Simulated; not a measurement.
# Changed inputs in constrained RPA: MnS2 (1T sheet), part 2 of 2

Wanted: the sensitivity and cost of U and J for MnS2 (1T sheet).

Constrained RPA on LDA, plane waves, PAW.

So far. Step 4 (Changed: accuracy high): On the Mn t2g shell, screening brings the on-site interaction from 20.0 eV down to U = 4.20 eV. Step 5 (Changed: smooth pair densities): On the Mn t2g shell, screening brings the on-site interaction from 20.0 eV down to U = 4.23 eV.

### 7. Changed: strain +3%

The cell differs from the one that the last finished run ended in (a 2.984 → 3.073 Å, b 2.984 → 3.073 Å).

input.yaml

```yaml
crystal:
  lattice:
    - [0.0, 2.1731612178, 2.1731612178]
    - [2.1731612178, -2.1731612178, 0.0]
    - [16.96351674, 16.96351674, -16.96351674]
  atoms:
    - { symbol: Mn, position: [0.0, 0.0, 0.3197713847] }
    - { symbol: S, position: [0.3333333333, 0.6666666667, 0.3681045592] }
    - { symbol: S, position: [0.6666666667, 0.3333333333, 0.2714382102] }
  periodic: [true, true, false]
kpoints:
  mp_grid: { grid: [12, 12, 1] }
hamiltonian:
  xc: lda
scf:
  occupations: { method: gaussian, width: 0.08 }
  n_extra_bands: 19
  max_iter: 150
  lower_state_search: "off"
output:
  crpa:
    kmesh: [6, 6, 1]
    target_bands: [v8, c1]
    projections:
      - { species: Mn, l: d, shell: 3, orbitals: [dxz, dyz, dxy] }
      - { species: S, l: p, shell: 3 }
  local_orbitals:
    kmesh: [12, 12, 1]
    orbitals:
      - { species: Mn, l: d, shell: 3, orbitals: [dxz, dyz, dxy] }
      - { species: S, l: p, shell: 3 }
    window: { bands: [v8, c1] }
    seedname: lo
```

On the command line:

```console
$ dft run input.yaml --threads 4 --pin off --max-ram 14745MiB --backend cpu --events-out ev --progress --plain --runs-dir out
```

Numbers of over 12 decimals in the logs are rounded to 6 here.

Output:

```text
[...]
Crystal: 3 atoms, lattice volume = 240.337 Å³
Basis set: ecut = 420 eV, 4659 PW (Γ)
Bands: 33, of which v1, the nominal top of the filled ones, is band 14 counted from 1 (13 counted from 0)
Symmetry: 12 space group operations
[...]
k-points: 19 of 144
[...]
screened: U = 3.7107 eV, U' = 2.8405 eV, J = 0.3303 eV
      screened, to within: U = 9.0e-3 eV, U' = 9.0e-3 eV, J = 7.9e-4 eV
      bare: V = 11.6344 eV, V' = 9.9379 eV, J = 0.5446 eV
    Site 2, 3P, 3 of 3 p orbitals (Wannier functions 7, 8, 9; wannier90's mr 1, 2, 3):
      screened: U = 3.7107 eV, U' = 2.8405 eV, J = 0.3303 eV
      screened, to within: U = 9.0e-3 eV, U' = 9.0e-3 eV, J = 7.9e-4 eV
      bare: V = 11.6344 eV, V' = 9.9379 eV, J = 0.5446 eV
[...]
[key lines of the parts left out:]
SCF converged after 9 iterations
Free energy (F): -5581.455587 eV
Fermi energy:    -5.433373 eV
```

The job ended after 5.2 min (4 threads of Arm Neoverse V1, shared host; peak memory 1.6 GiB).

Numbers from this step:

```yaml
u: 4.210 eV
u_prime_inter_orbital: 3.089 eV
j: 0.5517 eV
bare_v: 20.14 eV
bare_j: 0.7303 eV
stated_bound_on_u: 0.01035 eV
u_over_bare_v: 0.2091
electrons_in_the_window: 15.00
head_of_the_constrained_inverse_dielectric_matrix: 0.5920
least_eigenvalue_of_the_projection_s_overlap: 0.2808
target_functions: 9
bands_in_the_sums: 30
r_m_s_miss_of_the_model_bands: 0.002154 eV
width_of_the_target_bands: 7.598 eV
weight_of_the_projected_orbitals_in_the_window: 0.9558
```

On the Mn t2g shell, screening brings the on-site interaction from 20.1 eV down to U = 4.21 eV.

### 8. Changed: strain -3%

The cell differs from the one that the last finished run ended in (a 3.073 → 2.894 Å, b 3.073 → 2.894 Å).

input.yaml, as its differences from that of step 7:

```diff
@@ -2,4 +2,4 @@
   lattice:
-    - [0.0, 2.1731612178, 2.1731612178]
-    - [2.1731612178, -2.1731612178, 0.0]
+    - [0.0, 2.0465693022, 2.0465693022]
+    - [2.0465693022, -2.0465693022, 0.0]
     - [16.96351674, 16.96351674, -16.96351674]
```

Output:

```text
[...]
Crystal: 3 atoms, lattice volume = 213.152 Å³
Basis set: ecut = 420 eV, 4155 PW (Γ)
Bands: 33, of which v1, the nominal top of the filled ones, is band 14 counted from 1 (13 counted from 0)
Symmetry: 12 space group operations
[...]
k-points: 19 of 144
[...]
screened: U = 3.6014 eV, U' = 2.7418 eV, J = 0.3356 eV
      screened, to within: U = 8.4e-3 eV, U' = 8.4e-3 eV, J = 8.0e-4 eV
      bare: V = 11.6905 eV, V' = 10.0246 eV, J = 0.5565 eV
    Site 2, 3P, 3 of 3 p orbitals (Wannier functions 7, 8, 9; wannier90's mr 1, 2, 3):
      screened: U = 3.6014 eV, U' = 2.7418 eV, J = 0.3356 eV
      screened, to within: U = 8.4e-3 eV, U' = 8.4e-3 eV, J = 8.0e-4 eV
      bare: V = 11.6905 eV, V' = 10.0246 eV, J = 0.5565 eV
[...]
[key lines of the parts left out:]
SCF converged after 10 iterations
Free energy (F): -5581.446734 eV
Fermi energy:    -5.263424 eV
```

It took 4.8 min on 4 threads; peak memory 1.5 GiB.

Numbers from this step:

```
U                                                 : 4.154 eV
U prime (inter-orbital)                           : 3.054 eV
J                                                 : 0.5408 eV
bare V                                            : 19.84 eV
bare J                                            : 0.7148 eV
stated bound on U                                 : 0.01005 eV
U over bare V                                     : 0.2094
electrons in the window                           : 15.00
head of the constrained inverse dielectric matrix : 0.5629
least eigenvalue of the projection's overlap      : 0.2380
target functions                                  : 9
bands in the sums                                 : 30
r.m.s. miss of the model bands                    : 0.003975 eV
width of the target bands                         : 9.193 eV
weight of the projected orbitals in the window    : 0.9506
```

On the Mn t2g shell, screening brings the on-site interaction from 19.8 eV down to U = 4.15 eV.

### 9. Side by side

Times are wall times on 4 threads of Arm Neoverse V1, shared host, good to a factor of about two.

```tsv
run	bare V (eV)	U (eV)	J (eV)	bound on U (eV)	width (eV)	time
target window	20.00	4.196	0.547	0.0086	8.33	4.9 min
9×9×1 mesh	20.04	4.146	0.549	0.0105	8.33	20 min
accuracy high	20.00	4.199	0.547	0.0008	8.33	7.4 min
smooth pair densities	20.00	4.232	0.569	0.0124	8.33	4.2 min
strain +3%	20.14	4.210	0.552	0.0103	7.60	5.2 min
strain -3%	19.84	4.154	0.541	0.0101	9.19	4.8 min
```

### 10. What came out

| Quantity | Value |
| --- | --- |
| target window | U 4.20 eV, J 0.55 eV |
| 9×9×1 mesh | U 4.15 eV, J 0.55 eV |
| accuracy high | U 4.20 eV, J 0.55 eV |
| smooth pair densities | U 4.23 eV, J 0.57 eV |
| strain +3% | U 4.21 eV, J 0.55 eV |
| strain -3% | U 4.15 eV, J 0.54 eV |

In words: 9×9×1 mesh moves U by −0.05 eV at 4.1 times the time. Accuracy high moves U by +0.003 eV (within the solver's bounds, for the mean over orbitals). Smooth pair densities moves U by +0.04 eV. Strain +3% moves U by +0.01 eV (within the solver's bounds, for the mean over orbitals). Strain -3% moves U by −0.04 eV. The printed bound covers the solver alone, not the mesh. The parent state is non-magnetic and the interaction static (zero frequency); U depends on the window and the orbitals, so it belongs to this model alone. A window that holds the anion p bands defines a model with explicit ligands; its U belongs to that model and is not the U of DFT+U.

[Paths, hosts, dates, memory and timing lines, banners, echoed tables and standing remarks are left out of the program output.]

[Logs are printed without paths, hosts, clocks, repeated set-up lines and the standing remarks that a program may print on its own settings, such as how far it seeks lower states.]

[Runs of the session that timed out or met a known fault of the program may be left out.]

[Hosts, paths, dates, database ids (printed as entryN), source tags and the programs' standing remarks are cut or masked in the printed files.]
